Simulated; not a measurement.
# SiSe2 monolayer (2H) under uniaxial strain along a, the zigzag direction, with the width clamped, part 2 of 2

Aim: how do the optical modes of SiSe2 monolayer (2H) shift and split under this strain?

DFT PBE, scalar-relativistic, plane waves, PAW; PAW set soft_1.

So far. Step 4 (Tight relaxation): The largest force component left is 0.0065 meV/Å, within the tolerances set.

### 5. Zone-centre response at rest

Phonons follow from the second derivative of the energy, found here by linear response.

The modes at rest are the reference of the series.

input.yaml reads:

```yaml
crystal:
  lattice:
    - [3.4359137026, 0.0, 0.0]
    - [-1.7179568513, 2.9755885516, 0.0]
    - [0.0, 0.0, 30.46]
  atoms:
    - { symbol: Si, position: [0.3333333333, 0.6666666667, 0.3282994091] }
    - { symbol: Se, position: [0.6666666667, 0.3333333333, 0.3806015592] }
    - { symbol: Se, position: [0.6666666667, 0.3333333333, 0.275997259] }
  periodic: [true, true, false]
kpoints:
  mp_grid: { grid: [15, 15, 1] }
hamiltonian:
  xc: pbe
  pseudopotentials: { kind: paw, paw: { folder: soft_1 } }
scf:
  occupations: { method: methfessel_paxton, width: 0.2 }
output:
  eigenvalues: true
phonons:
  method: dfpt
```

Launch:

```sh
> dft run input.yaml --threads 4 --pin off --max-ram 16384MiB --backend cpu --events-out ev --progress --plain --runs-dir out
```

Numbers of over 12 decimals in the logs are rounded to 6 here.

Log:

```text
Warning: crystal.symmetry: narrowed to the stabiliser of the run's FFT grids — unitary ops 12 → 6. A phonons.method: dfpt run fills in the rows of the dynamical matrix that it does not solve by its symmetry operations, which is exact only for operations that map its FFT grids onto themselves: filled in by any other, the frequencies could depend on the order in which like atoms are typed, or, by more than the grids' own error, on where the crystal sits among the grids' points. Excluded: 6 operations. The run can therefore solve more perturbations, solve them on more k-points, or both, and cost more. [rest of the remark cut]
[...]
Crystal: 3 atoms, lattice volume = 311.419 Å³
Basis set: ecut = 420 eV, 6065 PW (Γ), exchange–correlation on 48×48×432 points (8 copies of the dense FFT grid, shifted against one another)
Bands: 22, of which v1, the nominal top of the filled ones, is band 18 counted from 1 (17 counted from 0)
Symmetry: 12 space group operations
k-points: 64 of 225 (irreducible under 2 space group operations, time reversal used)
[...]
SCF iter  10: F=-11573.767658 eV  HF=-11573.767658 eV  |F-HF|=7.82e-11  |Δ(HF+E_count)|=  6.58e-10  S|Δr|=    0.00e0  Δρ=1.57e-8  dr2=7.83e-13  ethr=1.00e-12  ⟨swp⟩=15.8  Hψ=11073  notcnv=0
SCF 1 converged in 10 iterations: F = -11573.767658 eV  dr2 = 7.83e-13
[...]
DFPT response loops at Γ: preconditioner auto → none (partly filled bands, converged f_vac=0.765); β = 0.50; Broyden in place of MSR1
SCF converged after 10 iterations
[...]
Free energy (F): -11573.767658 eV
[...]
Internal energy: -11573.765128 eV  (E = F + TS)
E sigma→0 (E₀):  -11573.767026 eV
Entropy (-TS):   -0.002530 eV (-0.843 meV/atom)
Fermi energy:    -5.212870 eV
[...]
--- Band table (eV; the first three rows and the last of 64) ---
  k-point 0: bands = [... 14 lower, -6.1868, -6.1868, -4.8014, -4.8014, -4.0614, -1.7275, -1.7275, -1.1110]
  k-point 1: bands = [... 14 lower, -6.8100, -6.3169, -5.2270, -4.8800, -3.6566, -1.8717 (-1.8717°), -1.5630, -0.8479]
  k-point 2: bands = [... 14 lower, -7.6541, -6.6390, -6.1270, -5.0890, -3.3642, -2.0107, -1.1719, -0.4240]
  k-point 63: bands = [... 14 lower, -9.8546, -9.5841, -7.4891, -6.1083, -4.3019, -2.3372, -0.5268, -0.0214]
  ° read free of the cell's end (the report's vacuum.weakly_bound_levels)
--- Phonons (Γ-DFPT): 6 representative perturbations + reference, on 64 of 225 k-points (Σ response iterations 23) ---
  ASR residual: 1.576e-5 → 0.000e0 eV/Å²; symmetrization residual: 6.315e-6 eV/Å²
  The last average, over the group as it would stand without the narrowing to the FFT grids, took up to 7.695e-7 eV/Å² of the zone centre's force constants
  ASR residual per site (eV/Å²): 1.58e-5 3.35e-6 1.97e-6
  Γ frequencies (cm⁻¹): -106.71 -106.71 0.00 0.00 0.00 202.08 202.08 215.96 355.86
  non-analytic LO–TO correction: not included (Born effective charges unavailable; polar crystals: no LO–TO splitting at Γ)
```

Wall time 80 s (4 threads of Arm Neoverse V1, shared host); peak memory 1.7 GiB.

The column dr2 measures how far the density is from self-consistency, as an energy; F and HF (Harris–Foulkes) agree once it is small.

Numbers from this step:

```yaml
sum_rule_residual_before_enforcement: 1.58e-5 eV/Å²
point_group: -6m2
highest_optical_mode_at_the_zone_centre_no_lo_to_term: 355.9 cm⁻¹
lowest_optical_zone_centre_mode: -106.7 cm⁻¹
```

Patterns of degenerate modes are one choice out of their space. The modes at Γ (shares of kinetic energy by element, %) (negative means imaginary):

| mode | frequency (cm⁻¹) | symmetry | Si % | Se % |
| --- | --- | --- | --- | --- |
| 1 | -106.7 | E'' | 0 | 100 |
| 2 | -106.7 | E'' | 0 | 100 |
| 3 | 0.0 | acoustic | 15 | 85 |
| 4 | 0.0 | acoustic | 15 | 85 |
| 5 | 0.0 | acoustic | 15 | 85 |
| 6 | 202.1 | E' | 85 | 15 |
| 7 | 202.1 | E' | 85 | 15 |
| 8 | 216.0 | A1' | 0 | 100 |
| 9 | 355.9 | A2'' | 85 | 15 |

Displacements in mode 1 (-106.7 cm⁻¹), the largest set to 1:
```
Si1  0.00  0.00  0.00
Se2  1.00  0.47  0.00
Se3 -1.00 -0.47  0.00
```

Displacements in mode 8 (216.0 cm⁻¹), the largest set to 1:
```
Si1  0.00  0.00  0.00
Se2  0.00  0.00 -1.00
Se3  0.00  0.00  1.00
```

Before it was imposed, the acoustic sum rule was missed by 1.6e-5 eV/Å². Small misses are needed for a sound result but don't prove that mesh and cutoff are converged. The lowest optical mode is imaginary, 106.7i cm⁻¹, so the energy falls along it.

### 6. A member of the series: uniaxial strain of +5 % along a, the zigzag direction, with the width clamped

The cell takes a uniaxial strain of +5 % along a, the zigzag direction, with the width clamped. The cell is held, and the atoms relax in it.

input.yaml, the sections that differ from step 5:

```yaml
crystal:
  lattice:
    - [3.6077093876, 0.0, 0.0]
    - [-1.8038546938, 2.9755885516, 0.0]
    - [0.0, 0.0, 30.46]
  atoms:
    - { symbol: Si, position: [0.3336204864, 0.6672409727, 0.3282994091] }
    - { symbol: Se, position: [0.6665230901, 0.3330461803, 0.3804187579] }
    - { symbol: Se, position: [0.6665230901, 0.3330461803, 0.2761800603] }
  periodic: [true, true, false]
output:
  forces: true
  stress: true
  eigenvalues: true
relax:
  adjacent_minimum: "off"
  f_tol: 0.001
  max_steps: 60
# kpoints, hamiltonian, scf: as in step 5
# phonons: removed
```

Log:

```text
[...]
--- Relaxed structure (5 steps of the walk, 4 accepted, 0 SCFs on fresh bases) ---
  F+E_penalty+E_count = -11573.70527246 eV   max|allowed force component| = 1.749e-4 eV/Å
  cell:  # Å, volume = 326.9899 Å³
    - [3.6077093876, 0.0, 0.0]
    - [-1.8038546938, 2.9755885516, 0.0]
    - [0.0, 0.0, 30.46]
  atoms:
    - { symbol: Si, position: [0.333942, 0.667884, 0.328299] }
    - { symbol: Se, position: [0.666362, 0.332725, 0.380396] }
    - { symbol: Se, position: [0.666362, 0.332725, 0.276203] }
[key lines of the parts left out:]
SCF converged after 3 iterations
Free energy (F): -11573.705272 eV
Fermi energy:    -5.382409 eV
P = ½ c Tr σ = -2.4659 N/m
```

It took 54 s on 4 threads; peak memory 0.84 GiB.

No atom moved by 0.005 Å in the relaxation.

Numbers from this step:

| Item | Value |
| --- | --- |
| area per atom | 3.578 Å² |

The largest force component left is 0.17 meV/Å.

### 7. Modes of this member: uniaxial strain of +5 % along a, the zigzag direction, with the width clamped

The zone-centre modes follow for uniaxial strain of +5 % along a, the zigzag direction, with the width clamped.

input.yaml, the sections that differ from step 6:

```yaml
crystal:
  lattice:
    - [3.6077093876, 0.0, 0.0]
    - [-1.8038546938, 2.9755885516, 0.0]
    - [0.0, 0.0, 30.46]
  atoms:
    - { symbol: Si, position: [0.3339419362, 0.6678838724, 0.3282994091] }
    - { symbol: Se, position: [0.6663623652, 0.3327247305, 0.3803956237] }
    - { symbol: Se, position: [0.6663623652, 0.3327247305, 0.2762031945] }
  periodic: [true, true, false]
output:
  eigenvalues: true
phonons:
  method: dfpt
# kpoints, hamiltonian, scf: as in step 6
# relax: removed
```

Log:

```text
[...]
Crystal: 3 atoms, lattice volume = 326.990 Å³
Basis set: ecut = 420 eV, 6323 PW (Γ), exchange–correlation on 60×60×432 points (8 copies of the dense FFT grid, shifted against one another)
Bands: 22, of which v1, the nominal top of the filled ones, is band 18 counted from 1 (17 counted from 0)
Symmetry: 4 space group operations
k-points: 64 of 225 (irreducible under 2 space group operations, time reversal used)
[...]
SCF iter  11: F=-11573.705272 eV  HF=-11573.705272 eV  |F-HF|=3.64e-11  |Δ(HF+E_count)|=  1.67e-10  S|Δr|=    0.00e0  Δρ=9.66e-9  dr2=3.00e-13  ethr=1.00e-12  ⟨swp⟩=8.0  Hψ=7288  notcnv=0
SCF 1 converged in 11 iterations: F = -11573.705272 eV  dr2 = 3.00e-13
[...]
SCF converged after 11 iterations
[...]
Free energy (F): -11573.705272 eV
[...]
Internal energy: -11573.706003 eV  (E = F + TS)
E sigma→0 (E₀):  -11573.705455 eV
Entropy (-TS):   0.000731 eV (0.244 meV/atom)
Fermi energy:    -5.382412 eV
[...]
--- Band table (eV; the first three rows and the last of 64) ---
  k-point 0: bands = [... 14 lower, -6.6116, -6.3695, -5.2030, -4.9774, -4.6284, -2.3623, -1.7564, -1.5378]
  k-point 1: bands = [... 14 lower, -6.9545, -6.7508, -5.3687, -5.2846, -4.2452, -2.1862, -1.9139, -1.2490]
  k-point 2: bands = [... 14 lower, -7.4962, -7.0913, -6.1760, -5.5006, -3.9716, -2.0613, -1.7699, -0.7789]
  k-point 63: bands = [... 14 lower, -9.6316, -9.5332, -7.5297, -6.0876, -4.3418, -2.3810, -0.5762, -0.0710]
[...]
ASR residual: 1.154e-5 → 0.000e0 eV/Å²; symmetrization residual: 2.657e-6 eV/Å²
[...]
ASR residual per site (eV/Å²): 1.15e-5 4.89e-6 4.06e-6
  Γ frequencies (cm⁻¹): -124.96 -115.88 0.00 0.00 0.00 155.59 197.26 227.09 352.43
[...]
```

The job ended after 2.3 min (4 threads; peak memory 1.9 GiB; 8.9 min of CPU time).

Numbers from this step:

```
sum-rule residual before enforcement                    : 1.15e-5 eV/Å²
point group                                             : mm2
highest optical mode at the zone centre (no LO-TO term) : 352.4 cm⁻¹
lowest optical zone-centre mode                         : -125.0 cm⁻¹
```

Patterns of degenerate modes are one choice out of their space. The modes at Γ (shares of kinetic energy by element, %) (negative means imaginary):

| mode | frequency (cm⁻¹) | symmetry | Si % | Se % |
| --- | --- | --- | --- | --- |
| 1 | -125.0 | A2 | 0 | 100 |
| 2 | -115.9 | B1 | 0 | 100 |
| 3 | 0.0 | acoustic | 15 | 85 |
| 4 | 0.0 | acoustic | 15 | 85 |
| 5 | 0.0 | acoustic | 15 | 85 |
| 6 | 155.6 | B2 | 85 | 15 |
| 7 | 197.3 | A1 | 76 | 24 |
| 8 | 227.1 | A1 | 9 | 91 |
| 9 | 352.4 | B1 | 85 | 15 |

Displacements in mode 1 (-125.0 cm⁻¹), the largest set to 1:
```
Si1  0.00  0.00  0.00
Se2  1.00  0.00  0.00
Se3 -1.00  0.00  0.00
```

Displacements in mode 7 (197.3 cm⁻¹), the largest set to 1:
```
Si1  0.00  1.00  0.00
Se2  0.00 -0.18  0.16
Se3  0.00 -0.18 -0.16
```

The lowest optical mode is imaginary, 125.0i cm⁻¹, so the energy falls along it, and the highest lies at 352.4 cm⁻¹.

### 8. A member of the series: uniaxial strain of -3 % along a, the zigzag direction, with the width clamped

The cell takes a uniaxial strain of -3 % along a, the zigzag direction, with the width clamped. The cell is held, and the atoms relax in it.

input.yaml, the sections that differ from step 7:

```yaml
crystal:
  lattice:
    - [3.3328362916, 0.0, 0.0]
    - [-1.6664181458, 2.9755885516, 0.0]
    - [0.0, 0.0, 30.46]
  atoms:
    - { symbol: Si, position: [0.3338774088, 0.6677548175, 0.3282994091] }
    - { symbol: Se, position: [0.666394629, 0.3327892579, 0.3807726823] }
    - { symbol: Se, position: [0.666394629, 0.3327892579, 0.2758261359] }
  periodic: [true, true, false]
output:
  forces: true
  stress: true
  eigenvalues: true
relax:
  adjacent_minimum: "off"
  f_tol: 0.001
  max_steps: 60
# kpoints, hamiltonian, scf: as in step 7
# phonons: removed
```

Log:

```text
[...]
Crystal: 3 atoms, lattice volume = 302.076 Å³
Basis set: ecut = 420 eV, 5925 PW (Γ), exchange–correlation on 48×48×432 points (8 copies of the dense FFT grid, shifted against one another)
Bands: 22, of which v1, the nominal top of the filled ones, is band 18 counted from 1 (17 counted from 0)
Symmetry: 4 space group operations
[...]
--- Relaxed structure (5 steps of the walk, 5 accepted, 0 SCFs on fresh bases) ---
  F+E_penalty+E_count = -11573.74181760 eV   max|allowed force component| = 8.679e-5 eV/Å
  cell:  # Å, volume = 302.0764 Å³
    - [3.3328362916, 0.0, 0.0]
    - [-1.6664181458, 2.9755885516, 0.0]
    - [0.0, 0.0, 30.46]
  atoms:
    - { symbol: Si, position: [0.334300, 0.668601, 0.3282994091] }
    - { symbol: Se, position: [0.666183, 0.332366, 0.380889] }
    - { symbol: Se, position: [0.666183, 0.332366, 0.275710] }
[key lines of the parts left out:]
SCF converged after 2 iterations
Free energy (F): -11573.741818 eV
Fermi energy:    -5.117234 eV
P = ½ c Tr σ = 1.6945 N/m
```

Wall time 48 s (4 threads); peak memory 0.8 GiB; 3.1 min of CPU time.

No atom moved by 0.005 Å in the relaxation.

This step gave:

| Property | Result |
| --- | --- |
| area per atom | 3.306 Å² |

The largest force component left is 0.087 meV/Å.

### 9. Zone-centre modes of the member: uniaxial strain of -3 % along a, the zigzag direction, with the width clamped

The zone-centre modes follow for uniaxial strain of -3 % along a, the zigzag direction, with the width clamped.

input.yaml, the sections that differ from step 8:

```yaml
crystal:
  lattice:
    - [3.3328362916, 0.0, 0.0]
    - [-1.6664181458, 2.9755885516, 0.0]
    - [0.0, 0.0, 30.46]
  atoms:
    - { symbol: Si, position: [0.3343004994, 0.6686009986, 0.3282994091] }
    - { symbol: Se, position: [0.6661830837, 0.3323661673, 0.3808886969] }
    - { symbol: Se, position: [0.6661830837, 0.3323661673, 0.2757101213] }
  periodic: [true, true, false]
output:
  eigenvalues: true
phonons:
  method: dfpt
# kpoints, hamiltonian, scf: as in step 8
# relax: removed
```

Log:

```text
[...]
Crystal: 3 atoms, lattice volume = 302.076 Å³
Basis set: ecut = 420 eV, 5925 PW (Γ), exchange–correlation on 48×48×432 points (8 copies of the dense FFT grid, shifted against one another)
Bands: 22, of which v1, the nominal top of the filled ones, is band 18 counted from 1 (17 counted from 0)
Symmetry: 4 space group operations
[...]
k-point 63: bands = [... 14 lower, -9.9254, -9.5861, -7.4616, -6.1251, -4.3020, -2.3186, -0.5112, -0.0126]
  ° read free of the cell's end (the report's vacuum.weakly_bound_levels)
[...]
ASR residual: 9.084e-6 → 0.000e0 eV/Å²; symmetrization residual: 2.174e-6 eV/Å²
[...]
ASR residual per site (eV/Å²): 9.08e-6 8.14e-6 7.39e-6
  Γ frequencies (cm⁻¹): -96.47 -92.15 0.00 0.00 0.00 202.39 210.50 217.97 346.82
[...]
[key lines of the parts left out:]
SCF converged after 11 iterations
Free energy (F): -11573.741818 eV
Fermi energy:    -5.117238 eV
```

Wall time 2 min (4 threads); peak memory 1.7 GiB; 7.6 min of CPU time.

Numbers from this step:

```
sum-rule residual before enforcement                    : 9.08e-6 eV/Å²
highest optical mode at the zone centre (no LO-TO term) : 346.8 cm⁻¹
lowest optical zone-centre mode                         : -96.47 cm⁻¹
```

Patterns of degenerate modes are one choice out of their space. Modes at Γ, with each element's share of the kinetic energy (negative means imaginary):

| mode | frequency (cm⁻¹) | symmetry | Si % | Se % |
| --- | --- | --- | --- | --- |
| 1 | -96.5 | B1 | 0 | 100 |
| 2 | -92.2 | A2 | 0 | 100 |
| 3 | 0.0 | acoustic | 15 | 85 |
| 4 | 0.0 | acoustic | 15 | 85 |
| 5 | 0.0 | acoustic | 15 | 85 |
| 6 | 202.4 | A1 | 37 | 63 |
| 7 | 210.5 | A1 | 48 | 52 |
| 8 | 218.0 | B2 | 85 | 15 |
| 9 | 346.8 | B1 | 85 | 15 |

The lowest optical mode is imaginary, 96.5i cm⁻¹, so the energy falls along it, and the highest lies at 346.8 cm⁻¹.

For the highest optical mode at the zone centre (no LO-TO term), step 5 gave 356 cm⁻¹; this run, with strain -3 %, gives 347 cm⁻¹ (-3 %).

### 10. All members side by side

The members are set side by side, also those not shown above.

Energies are extrapolated to zero smearing, and E0 is that at rest; imaginary frequencies occur in the series; the cell is clamped and the atoms are relaxed; all runs use 15×15×1 k points and Methfessel-Paxton smearing of 0.2 eV. State of the crystal along the series:

| strain (%) | E - E0 (meV/atom) |
| --- | --- |
| -3 | 8.647 |
| -2 | 3.839 |
| -1 | 0.9655 |
| 0 | 0 |
| 1 | 0.8662 |
| 2 | 3.446 |
| 3 | 7.636 |
| 4 | 13.36 |
| 5 | 20.52 |

Optical modes are counted from below at rest and tracked from member to member by their patterns, and modes that stay within 0.3 cm⁻¹ of each other stand once; labels, where given, are those at rest, then, where named, those of the strained cell; imaginary frequencies occur in the series; the cell is clamped and the atoms are relaxed; all runs use 15×15×1 k points and Methfessel-Paxton smearing of 0.2 eV. Optical modes along the series:

| strain (%) | optical mode 1 E'' to A2 single part (cm⁻¹) | optical mode 2 E'' single part (cm⁻¹) | optical mode 3 E' single part (cm⁻¹) | optical mode 4 E' to A1 single part (cm⁻¹) | optical mode 5 A1' to A1 (cm⁻¹) | optical mode 6 A2'' (cm⁻¹) |
| --- | --- | --- | --- | --- | --- | --- |
| -3 | -92.15 | -96.47 | 218 | 202.4 | 210.5 | 346.8 |
| -2 | -97.49 | -100.7 | 213.4 | 203.7 | 209.9 | 351.3 |
| -1 | -102.4 | -104 | 208.2 | 203.1 | 212.8 | 354.3 |
| 0 | -106.7 | -106.7 | 202.1 | 202.1 | 216 | 355.9 |
| 1 | -110.7 | -108.9 | 194.8 | 201.1 | 218.6 | 356.3 |
| 2 | -114.4 | -110.8 | 186.6 | 200.4 | 220.8 | 356 |
| 3 | -118 | -112.5 | 177.2 | 199.8 | 222.8 | 355.3 |
| 4 | -121.6 | -114.2 | 166.9 | 198.9 | 224.9 | 354.2 |
| 5 | -125 | -115.9 | 155.6 | 197.3 | 227.1 | 352.4 |

Value and slope at zero strain of a cubic (a lower polynomial where under five rows exist) through the rows within 2 % of rest. Slopes at rest:

| mode | frequency (cm⁻¹) | shift per percent of strain (cm⁻¹) |
| --- | --- | --- |
| optical mode 3 E' single part | 202.1 | -6.71 |
| optical mode 4 E' to A1 single part | 202.1 | -1.03 |
| optical mode 5 A1' to A1 | 215.9 | 2.96 |
| optical mode 6 A2'' | 355.9 | 0.92 |

### 11. What came out

```json
{
  "members": "9",
  "highest optical mode at the zone centre (no LO-TO term), at rest": "355.9 cm⁻¹",
  "optical mode 3 E' single part, shift per percent": "-6.71 cm⁻¹",
  "optical mode 4 E' to A1 single part, shift per percent": "-1.03 cm⁻¹",
  "optical mode 5 A1' to A1, shift per percent": "2.96 cm⁻¹",
  "optical mode 6 A2'', shift per percent": "0.92 cm⁻¹"
}
```

**Reading.** The strain lowers the symmetry: the level at 202.1 cm⁻¹ splits, into 155.6 and 197.3 cm⁻¹ at +5 %. Within 2 % of rest optical mode 6 A2'' bends away from a straight line, so a single slope holds only near rest. The fastest shift in the table of slopes is -6.7 cm⁻¹ for each percent (optical mode 3 E' single part). The width is clamped, so the contraction across the strain that a free sheet shows is left out. A mode is imaginary at strain (%) -3, -2, -1, 0, 1, 2, 3, 4 and 5, where this structure is not a minimum. These are harmonic frequencies at zero temperature: anharmonic shifts, linewidths and thermal expansion are left out. With no gap, or one that is small against the smearing, the frequencies hang on the k mesh and the smearing, most of all near Kohn anomalies. A semilocal functional can close a gap that the real compound would have, so the metallic treatment may be an artefact of the level. The starting cell was built on a prototype and not taken from a measurement. Only the zone centre was solved, so an instability at another wavevector cannot show here.

[Logs are printed without paths, hosts, clocks, repeated set-up lines and the standing remarks that a program may print on its own settings, such as how far it seeks lower states.]

[Hosts, paths, dates, database ids (printed as entryN), source tags and the programs' standing remarks are cut or masked in the printed files.]
